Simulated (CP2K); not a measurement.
## Near-edge X-ray absorption of cyclobutanone by TDDFT

Wanted: line positions and strengths at the O K edge of cyclobutanone.

Main program and level: CP2K 2026.2; linear-response TDDFT with core-valence separation, all-electron GAPW.

### 1. The structure

Bond lengths: O1–C2 1.212 Å, C2–C3 1.541 Å, C3–C4 1.548 Å, C2–C5 1.541 Å, C4–C5 1.548 Å, C3–H6 1.093 Å, C3–H7 1.092 Å, C4–H8 1.094 Å, C4–H9 1.096 Å, C5–H10 1.093 Å, C5–H11 1.092 Å. Angles: O1–C2–C3 134.2°, O1–C2–C5 134.2°, C3–C2–C5 91.6°, C2–C3–C4 86.9°, C2–C3–H6 113.0°, C2–C3–H7 114.6°, C4–C3–H6 114.9°, C4–C3–H7 115.3°, H6–C3–H7 110.4°, C3–C4–C5 91.1°, C3–C4–H8 114.8°, C3–C4–H9 113.4°, C5–C4–H8 114.8°, C5–C4–H9 113.4°.

### 2. Geometry

The start structure is a rough guess, built from the bonding pattern.

run.inp

```
&GLOBAL
  PROJECT mol
  RUN_TYPE GEO_OPT
  PRINT_LEVEL LOW
  PREFERRED_DIAG_LIBRARY SCALAPACK
&END GLOBAL
&MOTION
  &GEO_OPT
    OPTIMIZER BFGS
    MAX_ITER 60
    MAX_FORCE 6.0E-4
    MAX_DR 6.0E-3
    RMS_DR 3.0E-3
  &END GEO_OPT
&END MOTION
&FORCE_EVAL
  &DFT
    BASIS_SET_FILE_NAME BASIS_MOLOPT_UZH
    POTENTIAL_FILE_NAME POTENTIAL_UZH
    CHARGE 0
    &MGRID
      CUTOFF 320
      REL_CUTOFF 40
    &END MGRID
    &SCF
      EPS_SCF 1.0E-6
      MAX_SCF 60
    &END SCF
    &XC
      &XC_FUNCTIONAL PBE
      &END XC_FUNCTIONAL
    &END XC
  &END DFT
  &SUBSYS
    &CELL
      ABC 11 11 11
      PERIODIC XYZ
    &END CELL
    &TOPOLOGY
      &CENTER_COORDINATES
      &END CENTER_COORDINATES
    &END TOPOLOGY
    &COORD
      O     2.243800   -0.407100   -0.643800
      C     1.115700   -0.171400   -0.269300
      C     0.118900    0.977600   -0.518700
      C    -0.970700    0.049000    0.070100
      C     0.107000   -0.909300    0.632800
      H     0.336100    1.868500    0.076600
      H    -0.014300    1.244900   -1.568700
      H    -1.612000    0.513700    0.824900
      H    -1.609100   -0.412300   -0.692300
      H     0.319200   -0.789300    1.698600
      H    -0.034600   -1.964100    0.389700
    &END COORD
    &KIND O
      BASIS_SET TZV2P-MOLOPT-PBE-GTH-q6
      POTENTIAL GTH-PBE-q6
    &END KIND
    &KIND C
      BASIS_SET TZV2P-MOLOPT-PBE-GTH-q4
      POTENTIAL GTH-PBE-q4
    &END KIND
    &KIND H
      BASIS_SET TZV2P-MOLOPT-PBE-GTH-q1
      POTENTIAL GTH-PBE-q1
    &END KIND
  &END SUBSYS
&END FORCE_EVAL
```

Started as:

```
> OMP_NUM_THREADS=4 cp2k.psmp -i run.inp -o run.out
```

Numbers of over 12 decimals in the logs are rounded to 6 here.

The program printed:

```text
 [... set-up and first SCF ...]
    14 DIIS/Diag.  0.12E-05    0.5     0.00000045       -42.3111725453 -3.89E-12
  *** SCF run converged in    14 steps ***
  Electronic density on regular grids:        -27.9999999424        0.0000000576
  Core density on regular grids:               27.9999999982       -0.0000000018
  Total charge density on r-space grids:        0.0000000558
  Total charge density g-space grids:           0.0000000558
  Overlap energy of the core charge distribution:               2.22438e-06
[...]
Total charge density on r-space grids:        0.0000000900
  Total charge density g-space grids:           0.0000000900
  Overlap energy of the core charge distribution:               2.01021e-06
  Self energy of the core charge distribution:               -103.306353
  Core Hamiltonian energy:                                     31.465253
  Hartree energy:                                              42.121662
  Exchange-correlation energy:                                -12.593888
  Total energy:                                               -42.313325
 ENERGY| Total FORCE_EVAL ( QS ) energy [hartree]            -42.313325
```

Elapsed: 2.4 min, on 4 threads of Arm Neoverse V2, shared host; peak memory 0.83 GiB; 6.1 min of CPU time.

The optimisation converged. Bond lengths (Å): O1–C2 1.213, C2–C3 1.538, C2–C5 1.538, C3–C4 1.561, C4–C5 1.561, C–H 1.095 to 1.099.

### 3. O K edge, PBEh(45%), aug-cc-pVDZ

One atom of each bonding pattern is excited: O1 (bonded to C).

run.inp

```
&GLOBAL
  PROJECT mol
  RUN_TYPE ENERGY
  PRINT_LEVEL LOW
  PREFERRED_DIAG_LIBRARY SCALAPACK
&END GLOBAL
&FORCE_EVAL
  &DFT
    BASIS_SET_FILE_NAME EMSL_BASIS_SETS
    POTENTIAL_FILE_NAME POTENTIAL
    AUTO_BASIS RI_XAS MEDIUM
    CHARGE 0
    &MGRID
      CUTOFF 300
      REL_CUTOFF 50
      NGRIDS 5
    &END MGRID
    &QS
      METHOD GAPW
    &END QS
    &POISSON
      PERIODIC NONE
      PSOLVER WAVELET
    &END POISSON
    &SCF
      SCF_GUESS ATOMIC
      EPS_SCF 1.0E-07
      MAX_SCF 60
    &END SCF
    &XC
      &XC_FUNCTIONAL
        &HYB_GGA_XC_PBEH
          _BETA 0.45
        &END HYB_GGA_XC_PBEH
      &END XC_FUNCTIONAL
      &HF
        FRACTION 0.45
        &MEMORY
          MAX_MEMORY 6000
        &END MEMORY
      &END HF
    &END XC
    &XAS_TDP
      &DONOR_STATES
        DEFINE_EXCITED BY_INDEX
        ATOM_LIST 1
        STATE_TYPES 1s
        N_SEARCH 5
        LOCALIZE
      &END DONOR_STATES
      TAMM_DANCOFF T
      N_EXCITED 30
      GRID O 150 200
      &KERNEL
        RI_REGION 3
        &XC_FUNCTIONAL
          &HYB_GGA_XC_PBEH
            _BETA 0.45
          &END HYB_GGA_XC_PBEH
        &END XC_FUNCTIONAL
        &EXACT_EXCHANGE
          FRACTION 0.45
        &END EXACT_EXCHANGE
      &END KERNEL
    &END XAS_TDP
    &LOCALIZE
    &END LOCALIZE
  &END DFT
  &SUBSYS
    &CELL
      ABC 13 13 13
      PERIODIC NONE
    &END CELL
    &TOPOLOGY
      &CENTER_COORDINATES
      &END CENTER_COORDINATES
    &END TOPOLOGY
    &COORD
      O     2.270691   -0.362258   -0.587488
      C     1.116872   -0.165043   -0.267961
      C     0.092434    0.930765   -0.606524
      C    -0.974531    0.112468    0.185684
      C     0.106624   -0.934057    0.599981
      H     0.356684    1.904824   -0.170569
      H    -0.081773    1.075102   -1.681426
      H    -1.439217    0.649108    1.019595
      H    -1.766574   -0.302381   -0.447270
      H     0.378017   -0.933657    1.665225
      H    -0.059225   -1.974871    0.290753
    &END COORD
    &KIND O
      BASIS_SET aug-cc-pVDZ
      POTENTIAL ALL
    &END KIND
    &KIND C
      BASIS_SET aug-cc-pVDZ
      POTENTIAL ALL
    &END KIND
    &KIND H
      BASIS_SET aug-cc-pVDZ
      POTENTIAL ALL
    &END KIND
  &END SUBSYS
&END FORCE_EVAL
```

The program printed:

```text
[banner, memory and clock lines left out]
 [... set-up lines ...]
 [... banner ...]
 TOTAL NUMBERS AND MAXIMUM NUMBERS
  Total number of            - Atomic kinds:                                   3
                             - Atoms:                                         11
                             - Shell sets:                                    70
                             - Shells:                                        75
                             - Primitive Cartesian functions:                127
                             - Cartesian basis functions:                    179
                             - Spherical basis functions:                    169
  Maximum angular momentum of the orbital basis functions:                     2
 SCF PARAMETERS         Density guess:                                    ATOMIC
                        max_scf:                                              60
                        max_scf_history:                                       0
                        max_diis:                                              4
                        eps_scf:                                        1.00E-07
                        eps_scf_history:                                0.00E+00
                        eps_diis:                                       1.00E-01
                        eps_eigval:                                     1.00E-05
                        level_shift [a.u.]:                             0.000000
                        Mixing method:                           DIRECT_P_MIXING
                        No outer SCF
 Extrapolation method: initial_guess
 Number of electrons:                                                         38
 Number of occupied orbitals:                                                 19
 Number of molecular orbitals:                                                19
 Number of orbital functions:                                                169
 Number of independent orbital functions:                                    169
 SCF WAVEFUNCTION OPTIMIZATION
  Step     Update method      Time    Convergence         Total energy    Change
     1 P_Mix/Diag. 0.40E+00    5.9     0.82610457      -232.3420316067 -2.32E+02
     2 P_Mix/Diag. 0.40E+00    1.5     0.31141462      -231.6162238120  7.26E-01
     3 P_Mix/Diag. 0.40E+00    1.5     0.15543209      -231.3011096920  3.15E-01
     4 P_Mix/Diag. 0.40E+00    1.5     0.10633682      -231.1581301739  1.43E-01
     5 P_Mix/Diag. 0.40E+00    1.5     0.07140016      -231.0894357017  6.87E-02
     6 DIIS/Diag.  0.49E-02    1.6     0.05979605      -231.0545492610  3.49E-02
     7 DIIS/Diag.  0.14E-02    1.6     0.00012508      -231.0116365115  4.29E-02
     8 DIIS/Diag.  0.12E-02    1.6     0.00474000      -231.0116375008 -9.89E-07
     9 DIIS/Diag.  0.21E-02    1.6     0.00148755      -231.0116421916 -4.69E-06
    10 DIIS/Diag.  0.35E-03    1.6     0.00036512      -231.0116444537 -2.26E-06
    11 DIIS/Diag.  0.64E-04    1.5     0.00005675      -231.0116445652 -1.12E-07
    12 DIIS/Diag.  0.23E-04    1.6     0.00001290      -231.0116445746 -9.37E-09
    13 DIIS/Diag.  0.60E-05    1.6     0.00000585      -231.0116445751 -5.16E-10
    14 DIIS/Diag.  0.32E-05    1.6     0.00000203      -231.0116445751 -3.05E-11
    15 DIIS/Diag.  0.37E-05    1.6     0.00000131      -231.0116445751  1.42E-13
    16 DIIS/Diag.  0.32E-06    1.6     0.00000025      -231.0116445751 -5.83E-12
    17 DIIS/Diag.  0.18E-06    1.6     0.00000009      -231.0116445751 -3.98E-13
  *** SCF run converged in    17 steps ***
  Electronic density on regular grids:        -28.6775803732        9.3224196268
  Core density on regular grids:               38.0000000000       -0.0000000000
  Hard and soft densities (Lebedev):         -194.4868896333     -185.1644696072
  Total Rho_soft + Rho1_hard - Rho1_soft      -38.0000003993
  Total charge density (r-space):              -0.0000003993
  Total Rho_soft + Rho0_soft (g-space):        -0.0000004658
  Overlap energy of the core charge distribution:               6.21027e-06
  Self energy of the core charge distribution:               -197.823950
  Core Hamiltonian energy:                                    -32.970483
  Hartree energy:                                              72.171414
  Exchange-correlation energy:                                 -7.695606
  Hartree-Fock Exchange energy:                               -13.973815
  GAPW| Exc from hard and soft atomic rho1:                   -10.582489
  GAPW| local Eh = 1 center integrals:                        -40.136722
  Total energy:                                              -231.011645
  !===========================================================================!
  !                              XAS TDP                                      !
  !    Starting TDDFPT driven X-rays absorption spectroscopy calculations     !
  !===========================================================================!
  # Create and initialize the XAS_TDP environment
 LOCALIZE| The spread relative to a set of orbitals is computed
 LOCALIZE| Orbitals to be localized: Those with index between          1 and        5
 LOCALIZE| Spread defined by the Berry phase operator
 LOCALIZE| Optimal unitary transformation generated by Jacobi algorithm
  XAS_TDP| Reference calculation: Restricted Closed-Shell Kohn-Sham
  XAS_TDP| Tamm-Dancoff Approximation (TDA): On
  XAS_TDP| Transition Dipole Representation: VELOCITY
  XAS_TDP| EPS_PGF_XAS: 1.0E-05 (= EPS_PGF_ORB)
  XAS_TDP| EPS_FILTER: 1.0E-10
  XAS_TDP| Radial Grid(s) Info: Kind,  na,  nr
                                   O, 150, 200
  XAS_TDP| RI Region's Radius:  3.00 Ang
  XAS_TDP| XC Kernel Functional(s) used for the kernel:
 [... set-up lines ...]
  XAS_TDP| Exact Exchange Kernel: Yes
  EXACT_EXCHANGE| Scale: 0.450
  EXACT_EXCHANGE| Potential : Coulomb
  EXACT_EXCHANGE| EPS_SCREENING: 1.0E-08
  XAS_TDP| Overlap matrix occupation:  1.00
  # Localizing core orbitals for better identification
    Spread Functional     sum_in -w_i ln(|z_in|^2)    sum_in w_i(1-|z_in|^2)
                          sum_in w_i(1-|z_in|^2)/n
    Initial Spread (Berry) :                 3.0451292959        2.9849760151
                                             0.5969952030
    Localization by iterative Jacobi rotation
    Localization  for spin   1 converged in      3 iterations
    Spread Functional     sum_in -w_i ln(|z_in|^2)    sum_in w_i(1-|z_in|^2)
                          sum_in w_i(1-|z_in|^2)/n
    Total Spread (Berry) :                   0.4471026649        0.4466494973
                                             0.0893298995
  # Diagonalize localized MOs wrt the KS matrix in the subspace of each excited
    atom for better donor state identification.
  # Assign the relevant subset of the    5  lowest energy MOs to excited atoms
                    Associated    Associated        Distance to   MO spread (Ang^2)
  Spin  MO index    atom index     atom kind    MO center (Ang)   -w_i ln(|z_ij|^2)
     1         1             1             O          1.255E-04           1.498E-02
  # Integrating the xc kernel on the atomic grids ...
      Excited atom, natoms in RI_REGION:
                 1                    8
  # Computing the RI 3-center Coulomb integrals ...
  # Computing the RI 3-center Exchange integrals for batch    1(/   1) of 1 atoms of kind: O
  # Start of calculations for donor state of type 1s for atom   1 of kind O
    The following localized MO(s) have been associated with the donor state(s)
    based on the overlap with the components of a minimal STO basis:
                                             Spin   MO index     overlap(sum)
                                                1          1          0.99576
    The next best overlap for spin 1 is 0.00000 for MO with index    1
    Mulliken population analysis retricted to the associated MO(s) yields:
                                                  Spin  MO index     charge
                                                     1         1      0.996
    Calculations done:
    First singlet XAS excitation energy (eV):                526.702028
  !===========================================================================!
  !     End of TDDFPT driven X-rays absorption spectroscopy calculations      !
  !===========================================================================!
 ENERGY| Total FORCE_EVAL ( QS ) energy [hartree]           -231.011645
```

Run time: 35 s. Hardware: 4 threads; peak memory 1.9 GiB.

169 basis functions. The leading line of an atom is its first one with 35 % of the strongest within 2.5 eV of its lowest line over the strength cut. The first lines with a strength over 0.0015, states within 0.01 eV together:

| atom | energy (eV) | states | strength, one atom |
| --- | --- | --- | --- |
| O1 (bonded to C) | 526.70 | 1 | 0.0434 |
|  | 532.14 | 1 | 0.0034 |
|  | 533.84 | 1 | 0.0017 |
|  | 534.21 | 1 | 0.0057 |
|  | 534.50 | 1 | 0.0017 |
|  | 535.30 | 1 | 0.0042 |
|  | 535.96 | 1 | 0.0054 |

On this uncorrected scale the thresholds (GW2X ionisation energy less its shift, from the run below) lie at O1 533.0 eV; lines above them are discretised continuum.

Broadened with Gaussians of full width 0.5 eV, alike atoms added (oscillator strength per eV; rows of zeros left out):

```csv
E (eV),sum
526.25,0.008
526.50,0.052
526.75,0.079
527.00,0.030
527.25,0.003
531.75,0.002
532.00,0.007
532.25,0.008
532.50,0.002
533.00,0.001
533.25,0.003
533.50,0.004
533.75,0.005
534.00,0.009
534.25,0.013
534.50,0.008
534.75,0.004
535.00,0.004
535.25,0.008
535.50,0.006
535.75,0.008
536.00,0.017
536.25,0.015
536.50,0.014
536.75,0.015
537.00,0.006
537.25,0.004
537.50,0.007
537.75,0.006
```

### 4. GW2X correction, O K edge

Changed: GW2X switched on. The orbitals of the earlier run with this functional and basis are copied in, so most of the SCF is skipped.

run.inp, as its differences from that of step 3:

```diff
@@ -25,3 +25,3 @@
     &SCF
-      SCF_GUESS ATOMIC
+      SCF_GUESS RESTART
       EPS_SCF 1.0E-07
@@ -64,2 +64,4 @@
       &END KERNEL
+      &GW2X
+      &END GW2X
     &END XAS_TDP
```

The program printed:

```text
 [... SCF ...]
 Total energy:                                              -231.011645
 [...]
  # Start of calculations for donor state of type 1s for atom   1 of kind O
    The following localized MO(s) have been associated with the donor state(s)
    based on the overlap with the components of a minimal STO basis:
                                             Spin   MO index     overlap(sum)
                                                1          1          0.99576
    The next best overlap for spin 1 is 0.00000 for MO with index    1
    Mulliken population analysis retricted to the associated MO(s) yields:
                                                  Spin  MO index     charge
                                                     1         1      0.996
    - GW2X correction for donor MO with spin  1 and MO index    1:
                             iteration                convergence (eV)
                                     1                       16.339613
                                     2                        5.151043
                                     3                        0.166585
                                     4                        0.000139
      Final GW2X shift for this donor MO (eV):   4.865467
    Calculations done:
    First singlet XAS excitation energy (eV):                531.567493
    Ionization potentials for XPS (GW2X):                    537.868944
  !===========================================================================!
  !     End of TDDFPT driven X-rays absorption spectroscopy calculations      !
  !===========================================================================!
 ENERGY| Total FORCE_EVAL ( QS ) energy [hartree]           -229.812657
```

Elapsed: 11 s, on 4 threads; peak memory 1.8 GiB; 30 s of CPU time.

The closing ENERGY line (-229.813 Ha) differs from the SCF total energy (-231.012 Ha); it is printed after the GW2X step and isn't used here.

Against PBEh(45%) in aug-cc-pVDZ, the leading line moves by +4.87 eV, to 531.57 eV.

| atom | GW2X shift (eV) | core ionisation energy (eV) | leading line (eV) | term value (eV) |
| --- | --- | --- | --- | --- |
| O1 | 4.87 | 537.87 | 531.57 | 6.30 |

### 5. Another functional, O K edge

Changed: functional from PBEh(45%) to PBEh(60%).

run.inp, as its differences from that of step 3:

```diff
@@ -32,3 +32,3 @@
         &HYB_GGA_XC_PBEH
-          _BETA 0.45
+          _BETA 0.60
         &END HYB_GGA_XC_PBEH
@@ -36,3 +36,3 @@
       &HF
-        FRACTION 0.45
+        FRACTION 0.6
         &MEMORY
@@ -57,3 +57,3 @@
           &HYB_GGA_XC_PBEH
-            _BETA 0.45
+            _BETA 0.60
           &END HYB_GGA_XC_PBEH
@@ -61,3 +61,3 @@
         &EXACT_EXCHANGE
-          FRACTION 0.45
+          FRACTION 0.6
         &END EXACT_EXCHANGE
```

The program printed:

```text
 [... SCF ...]
 Total energy:                                              -231.029171
 [...]
  # Start of calculations for donor state of type 1s for atom   1 of kind O
    The following localized MO(s) have been associated with the donor state(s)
    based on the overlap with the components of a minimal STO basis:
                                             Spin   MO index     overlap(sum)
                                                1          1          0.99635
    The next best overlap for spin 1 is 0.00000 for MO with index    1
    Mulliken population analysis retricted to the associated MO(s) yields:
                                                  Spin  MO index     charge
                                                     1         1      0.997
    Calculations done:
    First singlet XAS excitation energy (eV):                532.326628
  !===========================================================================!
  !     End of TDDFPT driven X-rays absorption spectroscopy calculations      !
  !===========================================================================!
 ENERGY| Total FORCE_EVAL ( QS ) energy [hartree]           -231.029171
```

Wall time 36 s (4 threads); peak memory 1.9 GiB.

Against PBEh(45%) in aug-cc-pVDZ, the leading line moves by +5.63 eV, to 532.33 eV; the strength of O1's goes from 0.0434 to 0.0488. The next line of O1 over the strength cut lies 6.79 eV higher, against 5.44.

(Continued in part 2 of 2.)

[Banner, clock and machine lines of the logs are left out without a mark of their own.]

[Logs are printed without paths, hosts, clocks, repeated set-up lines and the standing remarks that a program may print on its own settings, such as how far it seeks lower states.]

[Hosts, paths, dates, database ids (printed as entryN), source tags and the programs' standing remarks are cut or masked in the printed files.]
